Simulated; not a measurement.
# Al wire along [111], 12 atoms a period: bands by functional and under strain

Aim: is the Al wire along [111], 12 atoms a period a metal or a semiconductor?

Program: an electronic-structure code. Level of theory: DFT PBE, plane waves, PAW; relaxation of a wire's period, in the first sound run; inputs show where later runs differ. Results are calculated unless marked as measured.

## Step 1: The starting structure

The cell holds 12 atoms: 12 Al. Its edges and angles: a = 11.085 Å, b = 11.748 Å, c = 6.997 Å, α = 90.0°, β = 90.0°, γ = 90.0°. Vacuum lies along a and b. The structure's axis is c.

## Step 2: Relaxation of atoms and period

Band widths follow the bond lengths, so the wire is relaxed first. The atoms and the third cell vector are free; the box across stays fixed as vacuum. A Fermi-Dirac smearing is set since the result may be a metal. The pressure printed is a third of the stress's trace over the whole box, vacuum included; only the stress along the axis is relaxed.

input.yaml reads:

```yaml
crystal:
  lattice:
    - [11.085, 0.0, 0.0]
    - [0.0, 11.748, 0.0]
    - [0.0, 0.0, 6.9974852626]
  atoms:
    - { symbol: Al, position: [0.435575616, 0.429802783, 0.0] }
    - { symbol: Al, position: [0.693285259, 0.429802783, 0.0] }
    - { symbol: Al, position: [0.435575616, 0.570194602, 0.333333333] }
    - { symbol: Al, position: [0.564430437, 0.359606873, 0.333333333] }
    - { symbol: Al, position: [0.693285259, 0.570194602, 0.333333333] }
    - { symbol: Al, position: [0.306720794, 0.499998693, 0.666666667] }
    - { symbol: Al, position: [0.435575616, 0.289410964, 0.666666667] }
    - { symbol: Al, position: [0.435575616, 0.710586422, 0.666666667] }
    - { symbol: Al, position: [0.564430437, 0.499998693, 0.666666667] }
    - { symbol: Al, position: [0.693285259, 0.710586422, 0.666666667] }
    - { symbol: Al, position: [0.306720794, 0.640390512, 0.0] }
    - { symbol: Al, position: [0.564430437, 0.640390512, 0.0] }
kpoints:
  mp_grid: { grid: [1, 1, 12] }
scf:
  occupations: { method: fermi_dirac, width: 0.05 }
hamiltonian:
  xc: pbe
relax:
  cell: { fix: [a, b, alpha, beta, gamma] }
  max_steps: 60
```

Started as:

```console
> dft run input.yaml --threads 8 --pin off --max-ram 16384MiB --backend cpu --events-out ev --progress --plain --runs-dir out
```

Numbers of over 12 decimals in the logs are rounded to 6 here.

Output:

```text
Engine: dft, x86_64-unknown-linux-gnu
Pseudopotentials: kind: paw
Pseudopotential: Al, paw, valence charge 3, recommended cutoff 420 eV (normal), Al.paw
Functional definition: PBE
  parameter kappa = 0.804
  parameter beta = 0.066725
  exchange = pbe_x(kappa = kappa, mu = beta*pi^2/3)
  correlation = pbe_c(beta = beta)
Crystal: 12 atoms, lattice volume = 911.259 Å³
Basis set: ecut = 420 eV, 17789 PW (Γ), exchange–correlation on 150×160×96 points (8 copies of the dense FFT grid, shifted against one another)
Bands: 30, of which v1, the nominal top of the filled ones, is band 18 counted from 1 (17 counted from 0)
Symmetry: 1 space group operations
Space group: P1 (ITA 1), of the structure as read, at distance tolerance 9.7e-5 Å
k-points: 7 of 12 (time reversal used)
Non-local potential: Al, projectors of the file, l = 0: 2, l = 1: 2, l = 2: 1
PAW form: soft (Blöchl's): semilocal exchange-correlation on the pseudo side does not see the compensation charge
PAW one-centre angular grid: Al, 110 points (default); XC on 64 Gauss nodes
Initial density: superposition of atomic densities (neutral atoms: chi_scale 0, normalization atom), corrected by the library's trained network
Initial wavefunctions: pseudopotential atomic-orbital guess
Functional: x = pbe(κ = 0.804, μ = 0.219515), c = pbe(β = 0.066725)
SCF iter   1: F=—  HF=-6440.098877 eV  |F-HF|=—  |Δ(HF+E_count)|=         —  Δρ=2.10e-3  dr2=1.03e-1  ethr=1.77e-3  ⟨swp⟩=8.3  Hψ=1305  notcnv=0  defer=1
preconditioner: auto → LDOS  [metal: Δε(μ)=0.020 eV  Ē_g=4.991 eV  σ=0.050 eV  W_gap=0.10  n_scr=66 (ndim 8)  ℏωp=7.4 eV  f_vac=0.451  D(μ)=12.75/eV (n_scr^D=66)  β→1.0]
SCF iter   2: F=—  HF=-6440.085026 eV  |F-HF|=—  |Δ(HF+E_count)|=   1.39e-2  Δρ=8.93e-4  dr2=1.98e-2  ethr=2.86e-4  ⟨swp⟩=3.9  Hψ=457  notcnv=0  defer=15
SCF iter   3: F=—  HF=-6440.085906 eV  |F-HF|=—  |Δ(HF+E_count)|=   8.80e-4  Δρ=3.06e-4  dr2=2.89e-3  ethr=5.49e-5  ⟨swp⟩=2.3  Hψ=366  notcnv=0  defer=15
SCF iter   4: F=—  HF=-6440.085969 eV  |F-HF|=—  |Δ(HF+E_count)|=   6.24e-5  Δρ=1.32e-4  dr2=9.01e-4  ethr=8.03e-6  ⟨swp⟩=2.7  Hψ=337  notcnv=0  defer=15
SCF iter   5: F=—  HF=-6440.085941 eV  |F-HF|=—  |Δ(HF+E_count)|=   2.80e-5  Δρ=4.96e-5  dr2=1.44e-4  ethr=2.50e-6  ⟨swp⟩=1.3  Hψ=211  notcnv=0  defer=15
SCF iter   6: F=—  HF=-6440.085929 eV  |F-HF|=—  |Δ(HF+E_count)|=   1.18e-5  Δρ=1.98e-5  dr2=2.28e-5  ethr=4.00e-7  ⟨swp⟩=2.6  Hψ=287  notcnv=0  defer=15
SCF iter   7: F=—  HF=-6440.086059 eV  |F-HF|=—  |Δ(HF+E_count)|=   1.31e-4  Δρ=6.88e-6  dr2=1.57e-6  ethr=6.33e-8  ⟨swp⟩=2.3  Hψ=321  notcnv=0  defer=15
SCF iter   8: F=—  HF=-6440.086060 eV  |F-HF|=—  |Δ(HF+E_count)|=   7.17e-8  Δρ=2.41e-6  dr2=2.19e-7  ethr=4.35e-9  ⟨swp⟩=2.9  Hψ=352  notcnv=0  defer=15
SCF iter   9: F=-6440.086060 eV  HF=-6440.086060 eV  |F-HF|=1.86e-8  |Δ(HF+E_count)|=   4.46e-9  Δρ=9.19e-7  dr2=3.05e-8  ethr=2.78e-10  ⟨swp⟩=4.9  Hψ=664  notcnv=0
SCF 1 converged in 9 iterations: F = -6440.086060 eV  dr2 = 3.05e-8
  greatest PAW one-centre occupation: 0.526 electrons in one spin orbital (limit 2), on the Al atom at site 6 (counted from 0), in its partial waves of l = 0
relax step   1: F+E_penalty+E_count = -6440.08605950 eV  Δ(F+E_penalty+E_count) = +0.000e0 eV  max|allowed force component| = 6.075e-1 eV/Å  Δτ_max = 0.0000 Å  P = -1.199 GPa  Ω = 911.259 Å³  fix = [a, b, alpha, beta, gamma]  reactions: a -0.750, b -0.474 GPa; alpha +0.020, beta -0.058, gamma -0.123 GPa/rad  (9 SCF iters, dr2 threshold 1.00e-7 eV, accepted)
Crystal: 12 atoms, lattice volume = 866.866 Å³
Basis set: ecut = 420 eV, 16913 PW (Γ), exchange–correlation on 150×160×96 points (8 copies of the dense FFT grid, shifted against one another)
Initial density: handed on by an earlier stage of this run
Initial wavefunctions: those handed on with the density
iter 1 solved again at ethr=1.45e-3 eV; its pass at ethr=3.10e-3 eV (dr2=5.23e-1 eV) is discarded
SCF iter   1: F=—  HF=-6441.012812 eV  |F-HF|=—  |Δ(HF+E_count)|=         —  Δρ=3.98e-3  dr2=5.24e-1  ethr=1.45e-3  ⟨swp⟩=2.7  Hψ=1497  notcnv=0
preconditioner: auto → LDOS  [metal: Δε(μ)=0.029 eV  Ē_g=5.302 eV  σ=0.050 eV  W_gap=0.14  n_scr=68 (ndim 8)  ℏωp=7.6 eV  f_vac=0.471  D(μ)=9.68/eV (n_scr^D=38)  β→1.0]
SCF iter   2: F=—  HF=-6440.918523 eV  |F-HF|=—  |Δ(HF+E_count)|=   9.43e-2  Δρ=2.17e-3  dr2=9.21e-2  ethr=1.45e-3  ⟨swp⟩=3.0  Hψ=385  notcnv=0
SCF iter   3: F=—  HF=-6440.908918 eV  |F-HF|=—  |Δ(HF+E_count)|=   9.60e-3  Δρ=6.48e-4  dr2=2.03e-2  ethr=2.56e-4  ⟨swp⟩=2.4  Hψ=421  notcnv=0  defer=5
SCF iter   4: F=—  HF=-6440.906879 eV  |F-HF|=—  |Δ(HF+E_count)|=   2.04e-3  Δρ=2.68e-4  dr2=2.71e-3  ethr=5.63e-5  ⟨swp⟩=2.1  Hψ=312  notcnv=0  defer=5
SCF iter   5: F=—  HF=-6440.906582 eV  |F-HF|=—  |Δ(HF+E_count)|=   2.97e-4  Δρ=8.03e-5  dr2=1.88e-4  ethr=7.53e-6  ⟨swp⟩=2.6  Hψ=305  notcnv=0  defer=5
SCF iter   6: F=—  HF=-6440.906663 eV  |F-HF|=—  |Δ(HF+E_count)|=   8.09e-5  Δρ=2.41e-5  dr2=1.26e-5  ethr=5.24e-7  ⟨swp⟩=2.6  Hψ=317  notcnv=0  defer=5
SCF iter   7: F=—  HF=-6440.906664 eV  |F-HF|=—  |Δ(HF+E_count)|=   8.86e-7  Δρ=8.45e-6  dr2=2.14e-6  ethr=3.50e-8  ⟨swp⟩=2.7  Hψ=331  notcnv=0  defer=5
SCF iter   8: F=-6440.906664 eV  HF=-6440.906664 eV  |F-HF|=3.02e-7  |Δ(HF+E_count)|=   8.04e-8  Δρ=3.01e-6  dr2=4.15e-7  ethr=3.33e-9  ⟨swp⟩=5.0  Hψ=686  notcnv=0
SCF 2 converged in 8 iterations: F = -6440.906664 eV  dr2 = 4.15e-7
  greatest PAW one-centre occupation: 0.516 electrons in one spin orbital (limit 2), on the Al atom at site 9 (counted from 0), in its partial waves of l = 0
relax step   2: F+E_penalty+E_count = -6440.90666367 eV  Δ(F+E_penalty+E_count) = -8.206e-1 eV  max|allowed force component| = 2.438e-1 eV/Å  Δτ_max = 0.1480 Å  P = -0.192 GPa  Ω = 866.866 Å³  energy of the carried Pulay correction = +3.539e-3 eV  fix = [a, b, alpha, beta, gamma]  reactions: a -0.082, b +0.036 GPa; alpha +0.074, beta -0.112, gamma +0.021 GPa/rad  (8 SCF iters, dr2 threshold 1.20e-6 eV, accepted)
Crystal: 12 atoms, lattice volume = 847.906 Å³
Basis set: ecut = 420 eV, 16599 PW (Γ), exchange–correlation on 150×160×96 points (8 copies of the dense FFT grid, shifted against one another)
iter 1 solved again at ethr=4.68e-4 eV; its pass at ethr=3.10e-3 eV (dr2=1.69e-1 eV) is discarded
SCF iter   1: F=—  HF=-6441.042709 eV  |F-HF|=—  |Δ(HF+E_count)|=         —  Δρ=2.80e-3  dr2=1.71e-1  ethr=4.68e-4  ⟨swp⟩=4.1  Hψ=1381  notcnv=0
preconditioner: auto → LDOS  [metal: Δε(μ)=0.060 eV  Ē_g=5.306 eV  σ=0.050 eV  W_gap=0.29  n_scr=68 (ndim 8)  ℏωp=7.7 eV  f_vac=0.471  D(μ)=8.14/eV (n_scr^D=38)  β→1.0]
[...]
relax step  37: F+E_penalty+E_count = -6441.88606252 eV  Δ(F+E_penalty+E_count) = +1.784e-4 eV  max|allowed force component| = 3.417e-2 eV/Å  Δτ_max = 0.1166 Å  P = -0.027 GPa  Ω = 840.817 Å³  energy of the carried Pulay correction = +5.700e-3 eV  fix = [a, b, alpha, beta, gamma]  (12 SCF iters, rejected (line search))
relax step  38: F+E_penalty+E_count = -6441.88649149 eV  Δ(F+E_penalty+E_count) = -2.505e-4 eV  max|allowed force component| = 6.499e-3 eV/Å  Δτ_max = 0.0544 Å  P = +0.012 GPa  Ω = 840.793 Å³  energy of the carried Pulay correction = +5.702e-3 eV  fix = [a, b, alpha, beta, gamma]  reactions: a -0.045, b +0.083 GPa; alpha -0.006, beta +0.001, gamma +0.009 GPa/rad  (11 SCF iters, accepted)
relax step  39: F+E_penalty+E_count = -6441.88654919 eV  Δ(F+E_penalty+E_count) = -5.770e-5 eV  max|allowed force component| = 1.442e-2 eV/Å  Δτ_max = 0.0806 Å  P = -0.001 GPa  Ω = 840.665 Å³  energy of the carried Pulay correction = +5.713e-3 eV  fix = [a, b, alpha, beta, gamma]  reactions: a -0.054, b +0.055 GPa; alpha -0.005, beta +0.001, gamma +0.008 GPa/rad  (11 SCF iters, accepted)
relax step  40: F+E_penalty+E_count = -6441.88660693 eV  Δ(F+E_penalty+E_count) = -5.774e-5 eV  max|allowed force component| = 3.505e-3 eV/Å  Δτ_max = 0.0316 Å  P = +0.012 GPa  Ω = 840.741 Å³  energy of the carried Pulay correction = +5.706e-3 eV  fix = [a, b, alpha, beta, gamma]  reactions: a -0.047, b +0.086 GPa; alpha -0.004, beta +0.001, gamma +0.007 GPa/rad  (8 SCF iters, dr2 threshold 1.30e-8 eV, accepted)
Basis set: ecut = 420 eV, 16435 PW (Γ), exchange–correlation on 150×160×90 points (8 copies of the dense FFT grid, shifted against one another)
Initial wavefunctions: pseudopotential atomic-orbital guess (no wavefunctions were taken with the density)
iter 1 solved again at ethr=1.76e-6 eV; its pass at ethr=3.10e-3 eV (dr2=6.35e-4 eV) is discarded
SCF iter   1: F=—  HF=-6441.883870 eV  |F-HF|=—  |Δ(HF+E_count)|=         —  Δρ=2.34e-5  dr2=4.96e-7  ethr=1.76e-6  ⟨swp⟩=3.9  Hψ=2062  notcnv=0
eigensolver tolerance schedule: the retry pair's looser diagonalisation over-reported the residual by 1278.87 of it (diagonalisation noise at 2.68 of the residual, at the tolerance the schedule requests for it); recorded, not acted on — ethr = c·dr2/N_el stays at c = 1.0e-1
preconditioner: auto → Resta (q_TF=auto, 1.614 Å⁻¹)  ε∞=3.0  [insulator: Δε(μ)=0.261 eV  Ē_g=5.371 eV  σ=0.050 eV  W_gap=0.86  n_scr=68 (ndim 8)  ℏωp=7.7 eV  f_vac=0.479  D(μ)=0.74/eV (n_scr^D=0)  ε∞_Penn≈3.0  vacuum switching on, ρ_ref=2.1e-3 e/Å³]
SCF iter   2: F=—  HF=-6441.883799 eV  |F-HF|=—  |Δ(HF+E_count)|=   7.05e-5  Δρ=1.21e-5  dr2=1.97e-7  ethr=1.38e-9  ⟨swp⟩=3.0  Hψ=471  notcnv=0
SCF iter   3: F=—  HF=-6441.883801 eV  |F-HF|=—  |Δ(HF+E_count)|=   2.16e-6  Δρ=4.58e-6  dr2=1.14e-7  ethr=5.46e-10  ⟨swp⟩=2.0  Hψ=325  notcnv=0
SCF iter   4: F=—  HF=-6441.883802 eV  |F-HF|=—  |Δ(HF+E_count)|=   3.47e-7  Δρ=1.15e-6  dr2=8.16e-8  ethr=3.18e-10  ⟨swp⟩=3.0  Hψ=368  notcnv=0
SCF iter   5: F=—  HF=-6441.883802 eV  |F-HF|=—  |Δ(HF+E_count)|=   3.23e-9  Δρ=3.72e-7  dr2=1.75e-9  ethr=2.27e-10  ⟨swp⟩=1.0  Hψ=210  notcnv=0
SCF iter   6: F=—  HF=-6441.883802 eV  |F-HF|=—  |Δ(HF+E_count)|=   1.53e-9  Δρ=1.63e-7  dr2=1.49e-9  ethr=4.86e-12  ⟨swp⟩=2.3  Hψ=341  notcnv=0
SCF iter   7: F=-6441.883802 eV  HF=-6441.883802 eV  |F-HF|=1.82e-12  |Δ(HF+E_count)|=  3.91e-11  Δρ=7.19e-8  dr2=8.35e-11  ethr=1.00e-12  ⟨swp⟩=4.0  Hψ=798  notcnv=0
SCF 41 converged in 7 iterations: F = -6441.883802 eV  dr2 = 8.35e-11
relax step  41: F+E_penalty+E_count = -6441.88380154 eV  Δ(F+E_penalty+E_count) = +2.805e-3 eV  max|allowed force component| = 3.395e-3 eV/Å  Δτ_max = 0.0000 Å  P = +0.005 GPa  Ω = 840.741 Å³  fix = [a, b, alpha, beta, gamma]  reactions: a -0.052, b +0.082 GPa; alpha -0.004, beta +0.001, gamma +0.007 GPa/rad  stress off target by 1.47e-2 GPa on what of the cell is left free  SCF on the basis re-selected at this cell (its energy is not comparable with the rows above)  (7 SCF iters)
basis re-selected at this cell: Δ(F+E_penalty+E_count) = +2.805e-3 eV, ΔP = -0.007 GPa vs the last step (what re-selecting the basis moved, of the pressure what is left beyond the Pulay correction that the steps carried, after the strain that the cell walked since its last selection, with what the two solves' SCF thresholds leave and, on support functions, any second-order correction that the steps lacked; it is no measure of the basis error at this ecutwfc). The dense FFT grid was sized anew with the basis: this SCF ran on 75×80×45 points, the steps before it on 75×80×48, so part of this shift can come from that change (see relax.cell in the input reference). [rest of the remark cut]
SCF converged after 7 iterations
Free energy (F): -6441.883802 eV
Harris-Foulkes:  -6441.883802 eV  (|F-HF|=1.82e-12)
Internal energy: -6441.875255 eV  (E = F + TS)
E sigma→0 (E₀):  -6441.879528 eV
Entropy (-TS):   -0.008546 eV (-0.712 meV/atom)
Fermi energy:    -1.281550 eV
--- Per-component energies (eV) ---
  E_band       = -174.659720
  E_kinetic    = 246.715212
  E_local      = -1961.448905  (includes V_loc(G=0)·N_el)
  E_nonlocal   = 131.362945
  E_hartree    = 888.174434
  E_xc         = -458.933721
  E_vxc        = -322.942563  (∫ρ·V_xc dr)
  E_paw        = -5608.699242  (= ΣΔE_a)
  E_vpaw       = -44.695060  (= ΣTr[D̂ρ^β])
  E_aug_tail   = -0.000025  (compensation charges beyond the density's cutoff)
  E_ewald      = 320.954048
  E_smearing   = -0.008546  (= −TS)
  E_closure    = 0.000000  (closes the sum)
  Σ components = -6441.883802   (vs F -6441.883802, Δ=0.00e0)
--- Forces (eV/Å), atoms counted from 1 ---
  atom   1  Al     0.00298314    -0.00220157     0.00128210
  atom   2  Al    -0.00327248    -0.00339615    -0.00180217
  atom   3  Al     0.00042774     0.00073545     0.00102268
  atom   4  Al    -0.00142979     0.00000324    -0.00216935
  atom   5  Al    -0.00087569     0.00167223     0.00173695
  atom   6  Al     0.00131188    -0.00003390    -0.00069653
  atom   7  Al     0.00238919    -0.00088085     0.00255132
  atom   8  Al    -0.00109469     0.00244965     0.00093551
  atom   9  Al     0.00001165    -0.00061764     0.00062690
  atom  10  Al    -0.00147332    -0.00046253    -0.00139466
  atom  11  Al     0.00270560     0.00230539    -0.00157660
  atom  12  Al    -0.00168073     0.00041824    -0.00051474
  max |Σ_I F_I| component: 8.45e-6 eV/Å
--- Stress (GPa, compression-positive) ---
       -0.051949      -0.007031      -0.000992
       -0.007031       0.081579       0.004302
       -0.000992       0.004302      -0.014667
  P = ⅓ Tr σ = 0.0050 GPa (0.050 kbar)
--- Relaxed structure (40 steps of the walk, 33 accepted, 1 SCFs on fresh bases) ---
  F+E_penalty+E_count = -6441.88380154 eV   max|allowed force component| = 3.395e-3 eV/Å   (the final SCF, on the basis selected at the relaxed cell)
  cell:  # Å, volume = 840.7408 Å³
    - [11.085, 0, 0]
    - [0, 11.748, 0]
    - [0, 0, 6.455984]
  atoms:
    - { symbol: Al, position: [0.352651, 0.480387, 0.042786] }
    - { symbol: Al, position: [0.567486, 0.342178, 0.018498] }
    - { symbol: Al, position: [0.487601, 0.643094, 0.328573] }
    - { symbol: Al, position: [0.439536, 0.399216, 0.381091] }
    - { symbol: Al, position: [0.673304, 0.482165, 0.280812] }
    - { symbol: Al, position: [0.395995, 0.562079, 0.679249] }
    - { symbol: Al, position: [0.386197, 0.325563, 0.744877] }
    - { symbol: Al, position: [0.524223, 0.762448, 0.689895] }
    - { symbol: Al, position: [0.622658, 0.414814, 0.654013] }
    - { symbol: Al, position: [0.713077, 0.635471, 0.582063] }
    - { symbol: Al, position: [0.373802, 0.719230, -0.00893235] }
    - { symbol: Al, position: [0.592362, 0.584320, -0.059592] }
```

The job ended after 38 s (8 threads of AMD EPYC 9R45, shared host; peak memory 1.3 GiB).

The steps of the relaxation (22 of 41):

```tsv
step	energy less that of the first step (eV)	largest force component (eV/Å)	pressure (GPa)	volume (Å³)
1	0.0000	0.6075	-1.20	911.26
3	-0.9152	0.1778	0.13	847.91
5	-0.9772	0.1094	-0.04	842.83
7	-1.1332	0.2500	0.01	836.93
9	-1.1738	0.5963	0.11	843.69
11	-1.3335	0.2008	0.02	837.88
12	-1.4111	0.2376	0.01	839.19
14	-1.6559	0.3209	-0.03	842.30
16	-1.7013	0.2360	0.19	839.08
18	-1.7582	0.3256	0.02	839.88
20	-1.7844	0.0773	0.06	839.66
22	-1.7873	0.0120	0.02	840.69
24	-1.7889	0.0105	0.01	840.94
26	-1.7917	0.0193	-0.01	840.94
28	-1.7810	0.1439	0.04	840.99
30	-1.7962	0.0258	-0.02	840.69
31	-1.7981	0.0229	0.03	840.75
33	-1.7987	0.0064	0.02	840.70
35	-1.7997	0.0210	-0.01	840.69
37	-1.8000	0.0342	-0.03	840.82
39	-1.8005	0.0144	0.00	840.66
41*	-1.7977	0.0034	0.00	840.74
```

Relaxation steps marked * repeat the geometry before them on a plane-wave basis chosen anew for their cell, so energy and pressure can jump there. Other such steps can lie between the rows shown. Relaxation steps 9, 16, 18, 20, 28, 32, 37 were tried and not accepted.

```tsv
cell as run	before	after	change
c (Å)	6.997	6.456	-7.7 %
```

The atoms that moved most (Å, along periodic axes as changes of fractional coordinates times the final cell, across vacuum about the mean position):

```tsv
atom	dx	dy	dz	length
Al2	-1.394	-1.029	0.119	1.737
Al4	-1.384	0.465	0.308	1.493
Al6	0.990	0.729	0.081	1.232
Al9	0.645	-1.001	-0.082	1.194
Al11	0.744	0.926	-0.058	1.189
Al8	0.983	0.609	0.150	1.166
Al1	-0.919	0.594	0.276	1.129
Al5	-0.221	-1.034	-0.339	1.111
```

The relaxed structure:

```cif
data_structure
_symmetry_space_group_name_H-M 'P 1'
_symmetry_Int_Tables_number 1
_cell_length_a 11.0850
_cell_length_b 11.7480
_cell_length_c 6.4560
_cell_angle_alpha 90.000
_cell_angle_beta 90.000
_cell_angle_gamma 90.000
_cell_volume 840.74
loop_
_atom_site_label
_atom_site_type_symbol
_atom_site_fract_x
_atom_site_fract_y
_atom_site_fract_z
_atom_site_occupancy
Al1 Al 0.35265 0.48039 0.04279 1
Al2 Al 0.56749 0.34218 0.01850 1
Al3 Al 0.48760 0.64309 0.32857 1
Al4 Al 0.43954 0.39922 0.38109 1
Al5 Al 0.67330 0.48217 0.28081 1
Al6 Al 0.39599 0.56208 0.67925 1
Al7 Al 0.38620 0.32556 0.74488 1
Al8 Al 0.52422 0.76245 0.68990 1
Al9 Al 0.62266 0.41481 0.65401 1
Al10 Al 0.71308 0.63547 0.58206 1
Al11 Al 0.37380 0.71923 0.99107 1
Al12 Al 0.59236 0.58432 0.94041 1
```

Numbers from this step:

- energy at zero smearing: -6441.8795 eV
- cell length along the wire: 6.456 Å

The cell's length comes to 6.456 Å with spin left out.

[end of part 1 of 3]

[Logs are printed without paths, hosts, clocks, repeated set-up lines and the standing remarks that a program may print on its own settings, such as how far it seeks lower states.]

[Hosts, paths, dates, database ids (printed as entryN), source tags and the programs' standing remarks are cut or masked in the printed files.]
